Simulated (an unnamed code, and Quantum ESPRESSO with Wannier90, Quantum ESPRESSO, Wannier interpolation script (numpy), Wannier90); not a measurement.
# 2H PtSe2 monolayer: Hall conductivities by two programs

The same cell of 2H PtSe2 monolayer goes through two programs. Which numbers are robust?

Program: unnamed code, and Quantum ESPRESSO with Wannier90. Level of theory: PBE, plane waves, spinors with spin–orbit coupling; Wannier interpolation. Results are calculated unless marked as measured.

## Step 1: Set-up

The cell holds 3 atoms: 1 Pt and 2 Se. Cell: a = 3.261 Å, b = 3.261 Å, c = 16.320 Å, α = 90.0°, β = 90.0°, γ = 120.0°. own sheet built from covalent radii, 13 A of vacuum; start for a relaxation. Vacuum lies along c.

 

## Step 2: Coarse relaxation

The built sheet is only a guess, so atoms and in-plane cell are relaxed first, cheaply: no spin–orbit coupling and a coarse mesh. The height of the cell is held.

File input.yaml:

```yaml
crystal:
  lattice:
    - [3.26144, 0.0, 0.0]
    - [-1.63072, 2.82449, 0.0]
    - [0.0, 0.0, 16.32]
  atoms:
    - { symbol: Pt, position: [0.0, 0.0, 0.5] }
    - { symbol: Se, position: [0.33333333, 0.66666667, 0.60158297] }
    - { symbol: Se, position: [0.33333333, 0.66666667, 0.39841703] }
kpoints:
  mp_grid: { grid: [6, 6, 1] }
scf:
  occupations: { method: fermi_dirac, width: 0.05 }
  max_iter: 100
hamiltonian:
  xc: pbe
relax:
  adjacent_minimum: "off"
  f_tol: 0.05
  max_steps: 40
  cell: { fix: [c, alpha, beta] }
```

Started as:

```console
> dft run input.yaml --threads 4 --pin off --max-ram 10240MiB --backend cpu --events-out ev --progress --plain --runs-dir out
```

Numbers of over 12 decimals in the logs are rounded to 6 here.

What it wrote:

```text
Engine: dft, x86_64-unknown-linux-gnu
Pseudopotentials: kind: paw
Pseudopotential: Pt, paw, valence charge 18, recommended cutoff 420 eV (normal), Pt.paw
Pseudopotential: Se, paw, valence charge 16, recommended cutoff 420 eV (normal), Se.paw
Functional definition: PBE
  parameter kappa = 0.804
  parameter beta = 0.066725
  exchange = pbe_x(kappa = kappa, mu = beta*pi^2/3)
[...]
F+E_penalty+E_count = -23461.01128486 eV   max|allowed force component| = 4.505e-3 eV/Å   (the final SCF, on the basis selected at the relaxed cell)
  cell:  # Å, volume = 185.2839 Å³
    - [3.620708, 0.0, 0]
    - [-1.810354, 3.135625, 0]
    - [0, 0, 16.32]
  atoms:
    - { symbol: Pt, position: [3.7007434429898756e-17, 3.2895496857430816e-17, 0.5] }
    - { symbol: Se, position: [0.333333, 0.666667, 0.591040] }
    - { symbol: Se, position: [0.333333, 0.666667, 0.408960] }
[key lines of the parts left out:]
SCF converged after 7 iterations
Free energy (F): -23461.011285 eV
Fermi energy:    1.051066 eV
P = ⅓ Tr σ = 0.0221 GPa (0.221 kbar)
```

Run time: 4.2 s. Hardware: 4 threads of Intel Xeon Platinum 8488C (Sapphire Rapids), shared host; peak memory 0.54 GiB; 14 s of CPU time.

Relaxation path:

```
step  energy less that of the first step (eV)  largest force component (eV/Å)  pressure (GPa)  volume (Å³)
   1                                   0.0000                          0.7826            5.07       150.34
   2                                  -0.3244                          0.5724            0.10       165.65
   3                                  -0.4897                          0.1607           -0.13       181.41
   4                                  -0.4948                          0.0126            0.00       184.64
  5*                                  -0.5021                          0.0111            0.08       184.64
   6                                  -0.5022                          0.0045            0.02       185.28
  7*                                  -0.5023                          0.0045            0.02       185.28
```

Relaxation steps marked * repeat the geometry before them on a plane-wave basis chosen anew for their cell, so energy and pressure can jump there.

Forces are held to the 12 operations that the run works with; a distortion that breaks them can't arise in this run.

```
cell as run  before  after   change
      a (Å)   3.261  3.621  +11.0 %
      b (Å)   3.261  3.621  +11.0 %
```

The atoms that moved most (Å, along periodic axes as changes of fractional coordinates times the final cell, across vacuum about the mean position):

```
atom     dx     dy      dz  length
 Se2  0.000  0.000  -0.172   0.172
 Se3  0.000  0.000   0.172   0.172
```

The relaxed structure:

```xyz
3
Lattice="3.6207 0.0000 0.0000 -1.8104 3.1356 0.0000 0.0000 0.0000 16.3200" Properties=species:S:1:pos:R:3
Pt    0.0000    0.0000    8.1600
Se    0.0000    2.0904    9.6458
Se    0.0000    2.0904    6.6742
```

## Step 3: Relaxation

A finer mesh and a tighter force limit finish the relaxation; a new start also renews the basis for the changed cell.

File input.yaml:

```yaml
crystal:
  lattice:
    - [3.6207080262, 0.0, 0.0]
    - [-1.8103540131, 3.1356251304, 0.0]
    - [0.0, 0.0, 16.32]
  atoms:
    - { symbol: Pt, position: [0.0, 0.0, 0.5] }
    - { symbol: Se, position: [0.3333333333, 0.6666666667, 0.5910400283] }
    - { symbol: Se, position: [0.3333333333, 0.6666666667, 0.4089599717] }
kpoints:
  mp_grid: { grid: [8, 8, 1] }
scf:
  occupations: { method: fermi_dirac, width: 0.05 }
  max_iter: 100
hamiltonian:
  xc: pbe
relax:
  adjacent_minimum: "off"
  f_tol: 0.01
  max_steps: 60
  cell: { fix: [c, alpha, beta] }
```

What it wrote:

```text
[...]
Crystal: 3 atoms, lattice volume = 185.284 Å³
Basis set: ecut = 420 eV, 3583 PW (Γ), exchange–correlation on 50×50×240 points (8 copies of the dense FFT grid, shifted against one another)
Bands: 30, of which v1, the nominal top of the filled ones, is band 25 counted from 1 (24 counted from 0)
Symmetry: 12 space group operations
[...]
k-points: 10 of 64 (time reversal used)
[...]
P = ⅓ Tr σ = -0.0148 GPa (-0.148 kbar)
--- Relaxed structure (3 steps of the walk, 3 accepted, 1 SCFs on fresh bases) ---
[...]
cell:  # Å, volume = 188.5066 Å³
    - [3.652060, 1.7403799220720933e-18, 0]
    - [-1.826030, 3.162777, 0]
    - [0, 0, 16.32]
  atoms:
    - { symbol: Pt, position: [0, -2.878355989888598e-17, 0.5] }
    - { symbol: Se, position: [0.333333, 0.666667, 0.589530] }
    - { symbol: Se, position: [0.333333, 0.666667, 0.410470] }
[key lines of the parts left out:]
SCF converged after 7 iterations
Free energy (F): -23460.996321 eV
Fermi energy:    1.116749 eV
```

Run time: 3.3 s. Hardware: 4 threads; peak memory 0.55 GiB.

The steps of the relaxation:

```
step  energy less that of the first step (eV)  largest force component (eV/Å)  pressure (GPa)  volume (Å³)
   1                                   0.0000                          0.0698            0.06       185.28
   2                                  -0.0030                          0.0298            0.11       187.72
   3                                  -0.0032                          0.0053           -0.01       188.51
  4*                                  -0.0034                          0.0053           -0.01       188.51
```

Relaxation steps marked * repeat the geometry before them on a plane-wave basis chosen anew for their cell, so energy and pressure can jump there.

The run keeps the 12 symmetry operations that it works with, so distortions that break them were not tested.

```
cell as run  before  after  change
      a (Å)   3.621  3.652  +0.9 %
      b (Å)   3.621  3.652  +0.9 %
```

The atoms that moved most (Å, along periodic axes as changes of fractional coordinates times the final cell, across vacuum about the mean position):

```
atom     dx     dy      dz  length
 Se2  0.000  0.000  -0.025   0.025
 Se3  0.000  0.000   0.025   0.025
```

The relaxed structure:

```xyz
3
Lattice="3.6521 0.0000 0.0000 -1.8260 3.1628 0.0000 0.0000 0.0000 16.3200" Properties=species:S:1:pos:R:3
Pt    0.0000    0.0000    8.1600
Se    0.0000    2.1085    9.6211
Se    0.0000    2.1085    6.6989
```

## Step 4: The state with spin–orbit coupling, the unnamed code

A spin Hall current needs spin–orbit coupling here, so the states are spinors from the start. The run fixes the density and the energy scale for the windows of the Wannier step. A path through the zone is solved too, as a test for the model.

File input.yaml:

```yaml
crystal:
  lattice:
    - [3.6520599237, 0.0, 0.0]
    - [-1.8260299618, 3.1627766701, 0.0]
    - [0.0, 0.0, 16.32]
  atoms:
    - { symbol: Pt, position: [0.0, 0.0, 0.5] }
    - { symbol: Se, position: [0.3333333333, 0.6666666667, 0.5895296898] }
    - { symbol: Se, position: [0.3333333333, 0.6666666667, 0.4104703102] }
kpoints:
  mp_grid: { grid: [7, 7, 1] }
  band_path:
    path:
      - [0.0, 0.0, 0.0]
      - [0.5, 0.0, 0.0]
      - [0.3333333333, 0.3333333333, 0.0]
      - [0.0, 0.0, 0.0]
    npoints: 15
scf:
  occupations: { method: fermi_dirac, width: 0.05 }
  n_extra_bands: 8
  max_iter: 120
hamiltonian:
  xc: pbe
magnetization:
  noncollinear: true
  spin_orbit: true
output:
  write_bands: true
  eigenvalues: true
checkpoint:
  write: ck
```

What it wrote:

```text
[...]
non-collinear run that drives no moment, with spin-orbit: no starting moment large enough to seed its density (crystal.atoms[].spin), no starting occupations that ask for one, no magnetisation constraint and no magnetic field, so the semilocal B_xc is pinned to zero
Crystal: 3 atoms, lattice volume = 188.507 Å³
Basis set: ecut = 420 eV, 3595 PW (Γ)
[...]
k-point 0: bands = [... 46 lower, 1.4407, 1.4407, 1.6828, 1.6828, 1.8946, 1.8946, 1.9868, 1.9868, ... 4 higher]
  k-point 1: bands = [... 46 lower, 0.8797, 0.8797, 1.1525, 1.1525, 1.4525, 1.4525, 1.8784, 1.8784, ... 4 higher]
  k-point 2: bands = [... 46 lower, 0.0798, 0.0798, 0.5671, 0.5671, 1.3198, 1.3198, 2.1897, 2.1897, ... 4 higher]
  k-point 7: bands = [... 46 lower, -1.6698, -1.4254, -0.1677, 0.5251, 1.5257, 1.6293, 2.2407, 2.3268, ... 4 higher]
[key lines of the parts left out:]
SCF converged after 7 iterations
Magnetization: |M| = 0.0000 μB,  M = (+0.0000, +0.0000, +0.0000) μB
Free energy (F): -23495.972642 eV
Fermi energy:    1.131373 eV
```

It took 14 s on 4 threads; peak memory 1.2 GiB; 54 s of CPU time.

Read from the output:

```yaml
fermi_energy: 1.131 eV
```

The run, held to time reversal, converged; its Fermi energy lies at 1.13 eV on this program's zero.

## Step 5: Topological invariants

The run restarts from the converged density, follows the filled states over planes of the zone, and reads parities where the symmetry of the state allows it.

input.yaml, the sections that differ from step 4:

```yaml
kpoints:
  mp_grid: { grid: [7, 7, 1] }
checkpoint:
  read: ck
output:
  topological_invariants: true
# crystal, scf, hamiltonian, magnetization: as in step 4
```

What it wrote:

```text
[...]
Crystal: 3 atoms, lattice volume = 188.507 Å³
Basis set: ecut = 420 eV, 3595 PW (Γ)
Bands: 58, of which v1, the nominal top of the filled ones, is band 50 counted from 1 (49 counted from 0)
Symmetry: 12 space group operations + 12 with time reversal
[...]
k-points: 8 of 49 (time reversal used)
[...]
smallest direct gap kept (no minimum is searched for): 1.84e-5 eV, known to 3.9e-4 eV, at k = (0.1283, 0.0993, 0.0000) in reciprocal vectors
  plane       ν
  k3 = 0      –   in a cell that reaches it, or an image of one, bands 50 and 51 are not found separated: smallest gap kept 1.84e-5 eV, known to 3.9e-4 eV, at k = (0.1283, 0.0993, 0.0000) in reciprocal vectors
[key lines of the parts left out:]
Converged-ψ floor refinement (derivative, response, wavefunction or occupation consumer): ⟨swp⟩=6.2  Hψ=2953  notcnv=0
SCF converged after 3 iterations
Magnetization: |M| = 0.0000 μB,  M = (+0.0000, +0.0000, +0.0000) μB
Free energy (F): -23495.972642 eV
Fermi energy:    1.131584 eV
```

Run time: 21 s. Hardware: 4 threads; peak memory 1.4 GiB.

Planes of the zone:

```
normal   place                         result
    b3  centre  bands touch or are unresolved
```

The lowest 50 bands and the next ones touch, or come too close for this mesh to tell, so no index of the whole zone is read.

## Step 6: Wannier functions

Hall sums need up to millions of k-points, far too many to solve directly. Wannier functions carry the Hamiltonian from a coarse mesh to any point. States in the frozen window are kept exactly on the mesh, and the wide outer window gives the s and p orbitals states to project on.

Trial orbitals: Pt 6s, Pt 5d, Se 4s and Se 4p (28 spinor functions). The windows are counted from the Fermi energy of the run before: outer to 10.0 eV above it, frozen to 2.1 eV.

Changes to input.yaml since step 5:

```diff
@@ -23,2 +23,10 @@
 output:
-  topological_invariants: true
+  wannier:
+    kmesh: [4, 4, 1]
+    projections:
+      - { species: Pt, l: s, shell: 6 }
+      - { species: Pt, l: d, shell: 5 }
+      - { species: Se, l: s, shell: 4 }
+      - { species: Se, l: p, shell: 4 }
+    seedname: w
+    disentanglement: { window: [-14.1, 11.13], frozen_window: [-14.1, 3.27] }
```

What it wrote:

```text
[...]
Crystal: 3 atoms, lattice volume = 188.507 Å³
Basis set: ecut = 420 eV, 3595 PW (Γ)
Bands: 58, of which v1, the nominal top of the filled ones, is band 50 counted from 1 (49 counted from 0)
Symmetry: 12 space group operations + 12 with time reversal
[...]
k-points: 8 of 49 (time reversal used)
Projection manifold: j_resolved (fully-relativistic pseudo-atomic orbitals)
[...]
k-point 0: bands = [... 46 lower, 1.4409, 1.4409, 1.6830, 1.6830, 1.8948, 1.8948, 1.9870, 1.9870, ... 4 higher]
  k-point 1: bands = [... 46 lower, 0.8799, 0.8799, 1.1527, 1.1527, 1.4527, 1.4527, 1.8786, 1.8786, ... 4 higher]
  k-point 2: bands = [... 46 lower, 0.0800, 0.0800, 0.5674, 0.5674, 1.3200, 1.3200, 2.1899, 2.1899, ... 4 higher]
  k-point 7: bands = [... 46 lower, -1.6696, -1.4252, -0.1675, 0.5254, 1.5259, 1.6295, 2.2409, 2.3270, ... 4 higher]
[key lines of the parts left out:]
SCF converged after 3 iterations
Magnetization: |M| = 0.0000 μB,  M = (+0.0000, +0.0000, +0.0000) μB
Free energy (F): -23495.972642 eV
Fermi energy:    1.131584 eV
```

Elapsed: 11 s, on 4 threads; peak memory 1.1 GiB.

The run warns that some states missed the solver's threshold; the test on the path below shows whether that reached the model.

The run wrote the overlaps, projections and energies for the next step.

(Part 1 of 3 ends here.)

[Logs and program files are shortened in this print: banners, set-up blocks, solver, clock and traceback lines can be left out without a mark of their own.]

[Logs are printed without paths, hosts, clocks, repeated set-up lines and the standing remarks that a program may print on its own settings, such as how far it seeks lower states.]

[Hosts, paths, dates, database ids (printed as entryN), source tags and the programs' standing remarks are cut or masked in the printed files.]

[Where a cell is said to come from a database of computed structures, the database is the Materials Project.]

[Lattice constants of own cells that a recipe calls measured were typed without a cited source.]

[This study's Quantum ESPRESSO runs used version 7.5.]
